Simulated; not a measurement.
# K3RbCl4 (Rb on 25 % of the K sites, one arrangement): spectral function in the small cell's zone, part 2 of 2

Aim: the bands of K3RbCl4 (Rb on 25 % of the K sites, one arrangement) unfolded onto the small cell's zone, to see what the second element does to them.

DFT, LDA, plane-wave PAW, default files, scalar-relativistic.

So far: The starting structure; Relaxing the atoms.

The structure was built from a prototype and need not be the compound's stable phase.

## 3. Effective bands

The supercell folds the bands of 8 small cells together. Projecting each state on the small cell's wave vectors undoes that and gives the initial-state part of what angle-resolved photoemission maps, without matrix elements.

The input, input.yaml:

```yaml
crystal:
  lattice:
    - [0.0, -6.356705, -6.356705]
    - [6.356705, 6.356705, 0.0]
    - [6.356705, 0.0, 6.356705]
  atoms:
    - { symbol: Rb, position: [0.5, 0.0, 0.0] }
    - { symbol: Rb, position: [0.5, 0.5, 0.0] }
    - { symbol: K, position: [0.5, 0.0, 0.5] }
    - { symbol: K, position: [0.5, 0.5, 0.5] }
    - { symbol: K, position: [0.0, 0.0, 0.0] }
    - { symbol: K, position: [0.0, 0.5, 0.0] }
    - { symbol: K, position: [0.0, 0.0, 0.5] }
    - { symbol: K, position: [0.0, 0.5, 0.5] }
    - { symbol: Cl, position: [0.2463640681, 0.2463640681, 0.2536359319] }
    - { symbol: Cl, position: [0.2463640681, 0.7463640681, 0.2536359319] }
    - { symbol: Cl, position: [0.2427111195, 0.25, 0.7427111195] }
    - { symbol: Cl, position: [0.2427111195, 0.75, 0.7427111195] }
    - { symbol: Cl, position: [0.7572888805, 0.25, 0.2572888805] }
    - { symbol: Cl, position: [0.7572888805, 0.75, 0.2572888805] }
    - { symbol: Cl, position: [0.7536359319, 0.2536359319, 0.7463640681] }
    - { symbol: Cl, position: [0.7536359319, 0.7536359319, 0.7463640681] }
kpoints:
  mp_grid: { grid: [4, 4, 4] }
scf:
  occupations: { method: fermi_dirac, width: 0.02 }
  n_extra_bands: 26
hamiltonian:
  xc: lda
  pseudopotentials: { kind: paw }
output:
  forces: true
  stress: true
  efg: { contact_densities: true }
  dos:
    projected: true
    de: 0.05
    e_range: [-30, 12]
    method: { smearing: { sigma: 0.1, scheme: gaussian } }
  eigenstates:
    kpoints:
      - [0.0, 0.0, 0.0]
      - [-0.1, 0.1, 0.0]
      - [-0.2, 0.2, 0.0]
      - [-0.3, 0.3, 0.0]
      - [-0.4, 0.4, 0.0]
      - [-0.5, 0.5, 0.0]
      # [... 32 more points ...]
      - [0.0, 0.25, 0.25]
      - [0.0, 0.125, 0.125]
    e_range: [-7.0, 6.0]
    unfold: { supercell_matrix: [[-2, 0, 0], [0, 0, 2], [0, 2, 0]] }
```

Launch:

```bash
$ dft run input.yaml --threads 4 --pin off --max-ram 12288MiB --backend cpu --events-out ev --progress --plain --runs-dir out
```

Numbers of over 12 decimals in the logs are rounded to 6 here.

The log of the run:

```text
[...]
Rb: output.efg is read without spin–orbit coupling, which moves field gradients at and beside such atoms by some per cent and up to a factor of two; PAW files take it under magnetization.noncollinear and magnetization.spin_orbit
[...]
Crystal: 16 atoms, lattice volume = 513.720 Å³
Basis set: ecut = 420 eV, 9985 PW (Γ)
Bands: 90, of which v1, the nominal top of the filled ones, is band 64 counted from 1 (63 counted from 0)
Symmetry: 16 space group operations
[...]
k-points: 18 of 64
[...]
SCF iter   1: F=—  HF=-23702.970348 eV  |F-HF|=—  |Δ(HF+E_count)|=         —  Δρ=6.12e-3  dr2=2.01e-1  ethr=1.77e-3  ⟨swp⟩=7.3  Hψ=7977  notcnv=0  defer=167
[...]
SCF iter   6: F=-23702.903857 eV  HF=-23702.903857 eV  |F-HF|=7.92e-8  |Δ(HF+E_count)|=   2.13e-6  Δρ=3.65e-6  dr2=7.12e-8  ethr=7.81e-11  ⟨swp⟩=22.4  Hψ=13549  notcnv=0
SCF 1 converged in 6 iterations: F = -23702.903857 eV  dr2 = 7.12e-8
[...]
NSCF: frozen V_eff on 40 k-points
SCF converged after 6 iterations
Free energy (F): -23702.903857 eV
[...]
Internal energy: -23702.903857 eV  (E = F + TS)
E sigma→0 (E₀):  -23702.903857 eV
Fermi energy:    3.028707 eV
[...]
--- Forces (eV/Å), atoms counted from 1 ---
  atom   1  Rb    -0.00000000    -0.00000000     0.00000000
  atom   2  Rb     0.00000000    -0.00000000     0.00000000
  atom   3  K      0.00000000    -0.00000000    -0.00000000
  atom   4  K      0.00000000    -0.00000000     0.00000000
  atom   5  K      0.00000000     0.00000000     0.00000000
  atom   6  K      0.00000000     0.00000000     0.00000000
  atom   7  K      0.00000000     0.00000000    -0.00000000
  atom   8  K      0.00000000     0.00000000    -0.00000000
  atom   9  Cl     0.00000000     0.00000000     0.01508407
  atom  10  Cl     0.00000000     0.00000000     0.01508407
  atom  11  Cl    -0.01710895     0.01710895    -0.00000000
  atom  12  Cl    -0.01710895     0.01710895     0.00000000
  atom  13  Cl     0.01710895    -0.01710895    -0.00000000
  atom  14  Cl     0.01710895    -0.01710895     0.00000000
  atom  15  Cl     0.00000000     0.00000000    -0.01508407
  atom  16  Cl     0.00000000     0.00000000    -0.01508407
  max |Σ_I F_I| component: 6.88e-18 eV/Å
--- Stress (GPa, compression-positive) ---
       -1.772057      -0.005775       0.000000
       -0.005775      -1.772057       0.000000
        0.000000       0.000000      -1.772564
  P = ⅓ Tr σ = -1.7722 GPa (-17.722 kbar)
--- PAW observables at the nuclei: V_zz in 10²¹ V/m², potentials from the cell's mean, atoms counted from 1 ---
  atom   1  Rb V_zz =    +0.428486   η = 0.9998   by run symmetry: allowed
            electrostatic potential = -5303.052180 V   contact ρ = 360323.356231 e/Å³
  atom   2  Rb V_zz =    +0.428486   η = 0.9998   by run symmetry: allowed
            electrostatic potential = -5303.052180 V   contact ρ = 360323.356231 e/Å³
  atom   3  K  V_zz =    -0.216714   η = 0.9862   by run symmetry: allowed
            electrostatic potential = -2062.617068 V   contact ρ = 34516.540919 e/Å³
  atom   4  K  V_zz =    -0.216714   η = 0.9862   by run symmetry: allowed
            electrostatic potential = -2062.617068 V   contact ρ = 34516.540919 e/Å³
  atom   5  K  V_zz =    -0.216714   η = 0.9862   by run symmetry: allowed
            electrostatic potential = -2062.617068 V   contact ρ = 34516.540919 e/Å³
  atom   6  K  V_zz =    -0.216714   η = 0.9862   by run symmetry: allowed
            electrostatic potential = -2062.617068 V   contact ρ = 34516.540919 e/Å³
  atom   7  K  V_zz =    -0.163771   η = 0.9471   by run symmetry: allowed
            electrostatic potential = -2062.836830 V   contact ρ = 34516.662757 e/Å³
  atom   8  K  V_zz =    -0.163771   η = 0.9471   by run symmetry: allowed
            electrostatic potential = -2062.836830 V   contact ρ = 34516.662757 e/Å³
  atom   9  Cl V_zz =    -0.630967   η = 0.0177   by run symmetry: allowed
            electrostatic potential = -1773.057848 V   contact ρ = 23904.190447 e/Å³
  atom  10  Cl V_zz =    -0.630967   η = 0.0177   by run symmetry: allowed
            electrostatic potential = -1773.057848 V   contact ρ = 23904.190447 e/Å³
  atom  11  Cl V_zz =    +0.633169   η = 0.0779   by run symmetry: allowed
            electrostatic potential = -1773.094385 V   contact ρ = 23904.180203 e/Å³
  atom  12  Cl V_zz =    +0.633169   η = 0.0779   by run symmetry: allowed
            electrostatic potential = -1773.094385 V   contact ρ = 23904.180203 e/Å³
  atom  13  Cl V_zz =    +0.633169   η = 0.0779   by run symmetry: allowed
            electrostatic potential = -1773.094385 V   contact ρ = 23904.180203 e/Å³
  atom  14  Cl V_zz =    +0.633169   η = 0.0779   by run symmetry: allowed
            electrostatic potential = -1773.094385 V   contact ρ = 23904.180203 e/Å³
  atom  15  Cl V_zz =    -0.630967   η = 0.0177   by run symmetry: allowed
            electrostatic potential = -1773.057848 V   contact ρ = 23904.190447 e/Å³
  atom  16  Cl V_zz =    -0.630967   η = 0.0177   by run symmetry: allowed
            electrostatic potential = -1773.057848 V   contact ρ = 23904.190447 e/Å³
--- Band table (eV; the first three rows and the last of 18) ---
  k-point 0: bands = [... 60 lower, 0.5023, 0.6628, 0.6635, 0.6695, 5.3556, 6.7142, 6.7223, 6.7360, ... 22 higher]
  k-point 1: bands = [... 60 lower, 0.4692, 0.4726, 0.6077, 0.6085, 5.7423, 6.9634, 6.9744, 6.9930, ... 22 higher]
  k-point 2: bands = [... 60 lower, 0.4775, 0.4780, 0.4784, 0.4802, 6.6019, 6.7008, 7.4647, 7.4991, ... 22 higher]
  k-point 17: bands = [... 60 lower, 0.5036, 0.5059, 0.5766, 0.5854, 6.7850, 6.8699, 7.3391, 7.5259, ... 22 higher]
```

Wall time 46 s (4 threads of Intel Xeon Platinum 8488C (Sapphire Rapids), shared host); peak memory 2.1 GiB; 3 min of CPU time.

The column dr2 measures how far the density is from self-consistency, as an energy; F and HF (Harris–Foulkes) agree once it is small.

Numbers from this step:

```
pressure                                       : -1.772 GPa
gap on the k-mesh                              : 4.686 eV
zero of energy                                 : valence-band maximum
share of occupied states in no projected shell : 0.004 of the occupied states in the window
```

A(k,E), total over k along the path and E. Zero: valence-band maximum.

Ten even steps from '_' (0.0 eV⁻¹) to '@' (4.6 eV⁻¹), each cell a mean:
```
----::____..::..______..==--::------------..__..--++**::__..
____..::..::______..::::::::______________::--::______::____
______..++::____::::..____....__________::______________::__
______::__..::--..__________::__________..________________::
____::________________________::____..::____________________
----____________________________::--::______________________
____________________________________________________________
____________________________________________________________
____________________________________________________________
____________________________________________________________
____________________________________________________________
____________________________________________________________
____________________________________________________________
....____________________________......______________________
@@@@%%####********++++++****##@@@@@@@@@@****##**********####
____..------------==++++==----________..----::::==++++==----
____________________________________________::..____________
____________________________________________________________
____________________________________________________________
____________________________________________________________
____________________________________________________________
____________________________________________________________
```
Columns: k along the path (Å⁻¹) from 0 to 4.44 (not evenly spaced); rows upwards: E (eV) from -4.34 to 7.83.

Peaks of A(k,E) at the labelled points: for each region the eleven nearest the zero at most, each over 6 % of that point's highest, and the highest may be left out; weight and spread sum the levels within three half widths or 0.3 eV, so near peaks share levels. Peaks of the spectral function:

```tsv
point	weight on	E (eV)	A (1/eV)	weight near the peak	rms spread of levels (eV)
Γ	total	0	18.25	2.949	0.03
Γ	total	4.68	6.196	0.991	0
X	total	-0.62	6.456	1.016	0.043
X	total	-0.2	10.01	1.992	0.036
X	total	6.06	6	0.99	0.011
X	total	7.76	3.276	0.866	0.114
U	total	-0.54	11.36	2.71	0.115
U	total	-0.3	5.42	2.92	0.128
U	total	6.8	5.835	0.96	0.02
K	total	-0.56	10.47	2.967	0.127
K	total	-0.26	5.365	2.054	0.124
K	total	6.82	6.232	0.982	0
L	total	-1.1	5.403	0.99	0.021
L	total	-0.36	11.7	2.023	0.035
L	total	7.16	3.469	0.991	0.07
L	total	7.28	3.476	0.991	0.07
W	total	-0.46	14.33	2.921	0.041
W	total	7.5	7.97	1.983	0.116
W	total	7.74	3.937	1.969	0.113
```

Edge weights, by row:

```tsv
state (among the solved points)	E (eV)	k1	k2	k3	weight
valence top	0	0	0	0	0.942
valence top	0	0.5	0.5	0	0.032
valence top	0	0.5	0	0	0.013
valence top	0	0	0.5	0	0.013
conduction bottom	4.686	0	0	0	0.991
```

The DOS has structure finer than the step of the table below, so its rows give means over 1 eV, whole bins alone (the curve runs from -27.6 to 9.08 eV). Peaks (eV: height): total -12.1: 65.9, -10.6: 97.5, -7.9: 48.7, -0.3: 101; Cl 3p -0.3: 98.4; K 3p -10.6: 94.4; Cl 3s -12.1: 56.6; Rb 4p -7.9: 47.3.

* holds the states left over by the projection beside any projected weight of its own, shared among the starred shells. Table of DOS by E, zero at the valence-band maximum; means over each step; 7 of 11 lines; values in states/eV/cell:

```tsv
E (eV)	total	Cl 3p	K 3p	Cl 3s	Rb 4p	K 4s	K 4p*
-27	12.0	0.0172	0	0.00116	0	0.0378	0
-26	0.00175	0	0	0	0	6.2e-6	0
-25	0	0	0	0	0	0	0
-24	3.98	0.0133	0	0.00107	0	0.0374	0
-23	0.0217	0	0	0	0	2.0e-4	0
-22	0	0	0	0	0	0	0
-21	0	0	0	0	0	0	0
-20	0	0	0	0	0	0	0
-19	0	0	0	0	0	0	0
-18	0	0	0	0	0	0	0
-17	0	0	0	0	0	0	0
-16	0	0	0	0	0	0	0
-15	0	0	0	0	0	0	0
-14	0	0	0	0	0	0	0
-13	7.1e-4	0	0	6.0e-4	0	2.0e-5	0
-12	16.0	0.00594	1.14	13.9	0.0819	0.631	0.00275
-11	25.0	0.153	24.3	0.568	0.00672	0.0113	0.00381
-10	11.0	0.0589	10.3	0.623	0.00999	0.00112	0.00167
-9	0	0	0	0	0	0	0
-8	12.0	0.171	0	0.117	11.7	0.0237	0.0111
-7	2.1e-4	0	0	0	2.0e-4	0	0
-6	0	0	0	0	0	0	0
-5	0	0	0	0	0	0	0
-4	0	0	0	0	0	0	0
-3	0	0	0	0	0	0	0
-2	0	0	0	0	0	0	0
-1	16.9	15.5	0	0.0391	0	0.861	0.204
0	31.1	30.4	0	0.00733	0	0.0519	0.395
1	0	0	0	0	0	0	0
2	0	0	0	0	0	0	0
3	0	0	0	0	0	0	0
4	8.2e-4	0	0	1.4e-4	0	4.8e-4	0
5	0.520	0.0210	0	0.0798	0	0.294	0.00648
6	3.64	0.183	0	0.241	0	1.26	1.10
7	15.3	0.446	0	0.256	0	3.02	7.94
8	13.3	0.474	0	0.0997	0	3.33	6.30
```

This run's widths, added to any smearing of the DOS itself: Gaussian 0.35 eV, Lorentzian 0.05 eV plus 0.03 an eV of depth. Table of intensity by binding energy, zero at the valence-band maximum; values in % of the maximum within 13 eV:

```tsv
binding energy (eV)	21.2 eV	100 eV	150 eV	1486.7 eV	5950 eV
0	36.6	36.6	36.6	26.1	12.8
2	0.367	0.458	0.471	0.461	0.376
4	0.0614	0.214	0.237	0.403	0.458
6	0.0247	0.373	0.435	1.08	1.34
8	-	8.01	10.6	58.2	81.2
10	-	18.0	20.6	22.5	15.4
12	-	25.6	26.3	60.3	94.3
14	-	0.836	0.904	1.63	2.19
16	-	0.291	0.320	0.582	0.817
18	-	0.181	0.199	0.423	0.703
20	-	0.174	0.191	0.515	1.04
22	-	0.329	0.364	1.30	3.22
24	-	2.50	2.80	12.4	35.1
26	-	3.29	3.56	10.8	20.2
```

Maxima picked by a test of local sharpness, so broad peaks and shoulders can be missing; peaks within 0.45 eV of a curve's cut are left out. Valence peaks, by row:

```tsv
photon energy (eV)	binding energy (eV)	height (% of the maximum within 13 eV)	main shell	its share (%)
21.2	0.3408	100	Cl 3p	99.97
100	26.94	14.04	K 3s	99.34
100	12.09	26.9	Cl 3s	81.9
100	10.59	83.17	K 3p	96.57
100	7.891	9.293	Rb 4p	85.62
100	0.3408	100	Cl 3p	99.81
150	26.94	15.16	K 3s	99.33
150	12.09	27.57	Cl 3s	79.68
150	10.59	95.42	K 3p	97
150	7.891	12.32	Rb 4p	88.39
150	0.3408	100	Cl 3p	99.8
1487	26.94	45.52	K 3s	99.33
1487	23.74	15.87	Rb 4s	93.45
1487	12.09	63.72	Cl 3s	90.18
1487	10.59	100	K 3p	92.99
1487	7.891	68.84	Rb 4p	97.29
1487	0.3408	71.27	Cl 3p	99.4
5950	26.94	83.44	K 3s	99.07
5950	23.74	45.3	Rb 4s	95.94
5950	12.09	100	Cl 3s	95.61
5950	10.59	62.69	K 3p	82.02
5950	7.841	96.16	Rb 4p	97.94
5950	0.3408	35.06	Cl 3p	98.16
```

The intensity has structure finer than the step of the table below, so its rows give means over 1 eV, whole bins alone (the curve runs from -27.6 to 1.38 eV). Peaks (eV: height): Cl K-beta -0.4: 99.9; Cl L2,3 -12.1: 99.6.

Shapes are the site's partial DOS without matrix elements, which overweights lines from ligand s bands. The intensity by emission energy less the core level's binding energy, zero at the valence-band maximum; means over each step; values in % of the unpolarised maximum:

```tsv
emission energy less the core level's binding energy (eV)	Cl K-beta	Cl L2,3
-27	0.0484	0.0493
-26	0.0448	0.0568
-25	0.0426	0.0644
-24	0.0541	0.0787
-23	0.0515	0.0908
-22	0.0460	0.107
-21	0.0477	0.132
-20	0.0519	0.167
-19	0.0574	0.219
-18	0.0642	0.299
-17	0.0727	0.435
-16	0.0833	0.693
-15	0.0971	1.28
-14	0.117	3.34
-13	0.150	25.3
-12	0.234	82.0
-11	0.488	21.4
-10	0.483	7.65
-9	0.408	1.71
-8	0.651	1.48
-7	0.591	0.679
-6	0.651	0.329
-5	0.940	0.231
-4	1.56	0.174
-3	3.21	0.137
-2	11.2	0.126
-1	61.7	0.377
0	72.7	0.216
```

The broadened DOS, unweighted empty DOS by E, zero at the valence-band maximum; read off at these points:

E (eV), broadened DOS, unweighted empty DOS (states/eV/cell) and a bar:
```
     4.00        0.0 
     4.50        0.1 
     5.00        0.7 #
     5.50        1.3 ##
     6.00        3.2 #####
     6.50        8.8 #############
     7.00       15.2 #######################
     7.43       19.6 ##############################
     7.50       19.6 ##############################
     8.00       14.0 #####################
```

The spectra weight each projected shell by its atomic cross section (Dirac–Hartree–Slater) and angular factor, for unpolarised light with the analyser at 54.7° from the beam. Broadening, on top of any smearing of the DOS itself: a Gaussian of 0.35 eV and a Lorentzian of 0.05 eV plus 0.03 times the binding energy (full widths), Fermi edge at 77 K. Curves are cut 10 eV under the photon energy, above any shell that the free atom's threshold puts out of reach, or at the lower edge of the window: 6.8 eV at 21.2 eV, 27.6 eV at 100 eV, 27.6 eV at 150 eV, 27.6 eV at 1486.7 eV and 27.6 eV at 5950 eV. A star in tables and legends marks shells that hold the states left over by the projection (0.4 % of the filled ones), a stand-in for orbitals that the files don't project on. Dipole terms alone, which is rough above 3 keV; no background, satellites or final-state effects.

Share of each shell in the spectrum's area (%), by photon energy:

```tsv
shell	21.2 eV	100 eV	150 eV	1486.7 eV	5950 eV
Rb 4s	0.0	1.8	1.9	6.0	14.3
Rb 4p	0.0	3.0	3.8	15.4	17.5
K 3s	0.0	8.8	8.8	17.5	25.9
K 3p	0.0	38.0	40.6	27.0	12.1
Cl 3s	0.0	10.9	10.1	17.5	23.6
Cl 3p	99.9	37.4	34.7	16.3	6.4
```

States with weight above 0.08 nearest the zero at Γ of the zone, within the window kept, -1.1 to 7.9 eV (levels that the program groups as degenerate share a row):

```tsv
E (eV)	weight, total
-0.01	0.98
-0.01	0.97
0.00	0.94
4.69	0.99
7.82	0.61
7.87	0.29
```

States with weight above 0.08 nearest the zero at X of the zone, within the window kept, -1.1 to 7.9 eV (levels that the program groups as degenerate share a row):

```tsv
E (eV)	weight, total
-0.62	0.49
-0.62	0.49
-0.25	0.49
-0.20	0.49
-0.20	0.49
-0.17	0.49
6.04	0.49
6.07	0.50
7.76	0.50
```

States with weight above 0.08 nearest the zero at U of the zone, within the window kept, -1.1 to 7.9 eV (levels that the program groups as degenerate share a row):

```tsv
E (eV)	weight, total
-0.56	0.89
-0.54	0.91
-0.32	0.39
-0.29	0.31
-0.24	0.10
-0.22	0.18
6.80	0.87
```

States with weight above 0.08 nearest the zero at K of the zone, within the window kept, -1.1 to 7.9 eV (levels that the program groups as degenerate share a row):

```tsv
E (eV)	weight, total
-0.57	0.93
-0.53	0.93
-0.40	0.22
-0.27	0.75
6.82	0.98
```

The largest force component on a free atom is 0.017 eV/Å, so the atoms are at rest for these settings too.

## 4. Another try

In this try the input is made faulty on purpose, to show what that does.

This step: DFT, LDA, plane-wave PAW, default files, scalar-relativistic; changed: basis.ecutwfc = "40 Ry/bohr", scf.max_iter = 60.

input.yaml, the sections that differ from step 3:

```yaml
scf:
  occupations: { method: fermi_dirac, width: 0.02 }
  n_extra_bands: 26
  max_iter: 60
output:
  forces: true
  stress: true
  eigenstates:
    kpoints:
      - [0.0, 0.0, 0.0]
      - [-0.25, 0.25, 0.0]
      - [-0.5, 0.5, 0.0]
      - [0.25, -0.25, 0.0]
      - [-0.125, 0.125, 0.25]
      - [-0.25, 0.25, 0.5]
      # [... 10 more points ...]
      - [0.0, -0.5, 0.5]
      - [0.0, 0.25, 0.25]
    e_range: [-7.0, 6.0]
    unfold: { supercell_matrix: [[-2, 0, 0], [0, 0, 2], [0, 2, 0]] }
basis:
  ecutwfc: "40 Ry/bohr"
# crystal, kpoints, hamiltonian: as in step 3
```

The log of the run:

```text
Error: YAML parse error: error: line 58 column 12: unknown unit factor `Ry/bohr`
  --> <input>:58:12
   |
56 |     unfold: { supercell_matrix: [[-2, 0, 0], [0, 0, 2], [0, 2, 0]] }
57 | basis:
58 |   ecutwfc: "40 Ry/bohr"
   |            ^ unknown unit factor `Ry/bohr`
```

Elapsed: 0.04 s, on 4 threads; peak memory 0.038 GiB.

The run ended with an error.

The program's message: “Error: YAML parse error: error: line 58 column 12: unknown unit factor `Ry/bohr`”

The change that led to it: basis.ecutwfc = "40 Ry/bohr".

## 5. Summary of results

```json
{"least gap of the main run, on its meshes and path": "4.69 eV", "valence top among the solved points": "0.00 eV, weight 0.94 at (0.00, 0.00, 0.00) of the small cell's zone", "conduction bottom among the solved points": "4.69 eV, weight 0.99 at (0.00, 0.00, 0.00) of the small cell's zone", "weight of the stored levels near the edges (6 eV each way at most) held by levels of under half a state": "19 %, in 6.5 levels a point", "strongest listed peak within 13 eV of the zero, at 1486.7 eV": "10.6 eV binding, mostly K 3p", "strongest listed peak within 13 eV of the zero, at 21.2 eV": "0.3 eV binding, mostly Cl 3p"}
```

**Reading.** In K3RbCl4 (Rb on 25 % of the K sites, one arrangement), 66 % of the unfolded weight of the stored levels near the edges (6 eV each way at most) lies in levels of weight 0.8 or more, which follow one band of the small cell, and 19 % in levels under 0.5; close or degenerate levels can share a band's weight without a visible splitting, and the cell has a gap of 4.69 eV. At 1486.7 eV the valence spectrum has its highest listed peaks within 13 eV at 0.3 eV (Cl 3p), 7.9 eV (Rb 4p), 10.6 eV (K 3p) and 12.1 eV (Cl 3s). The shell named is the one with most of the intensity, cross sections included, not always the one with most states there. In the main run, from 1486.7 eV towards hard X-rays the K 3s share grows by 8 points, as its cross section falls more slowly with photon energy than those of the shells it gains on. The spectra rest on a 4×4×4 mesh, so closely spaced maxima can be ripples of the mesh. Semilocal Kohn–Sham gaps are too small. Point labels of the unfolded spectra are those of the small cell's ideal zone; band tables of other cells use their own zones, and a strained cell shifts the points a little. One cell of 16 atoms and one direction of each star were sampled; over many such cells the split levels would merge into broadened bands.

[Logs are printed without paths, hosts, clocks, repeated set-up lines and the standing remarks that a program may print on its own settings, such as how far it seeks lower states.]

[Hosts, paths, dates, database ids (printed as entryN), source tags and the programs' standing remarks are cut or masked in the printed files.]

[Maps of the electrostatic potential energy from the program leave out the sawtooth potential of an applied field or a dipole correction, so their vacuum need not be flat; work functions include it.]
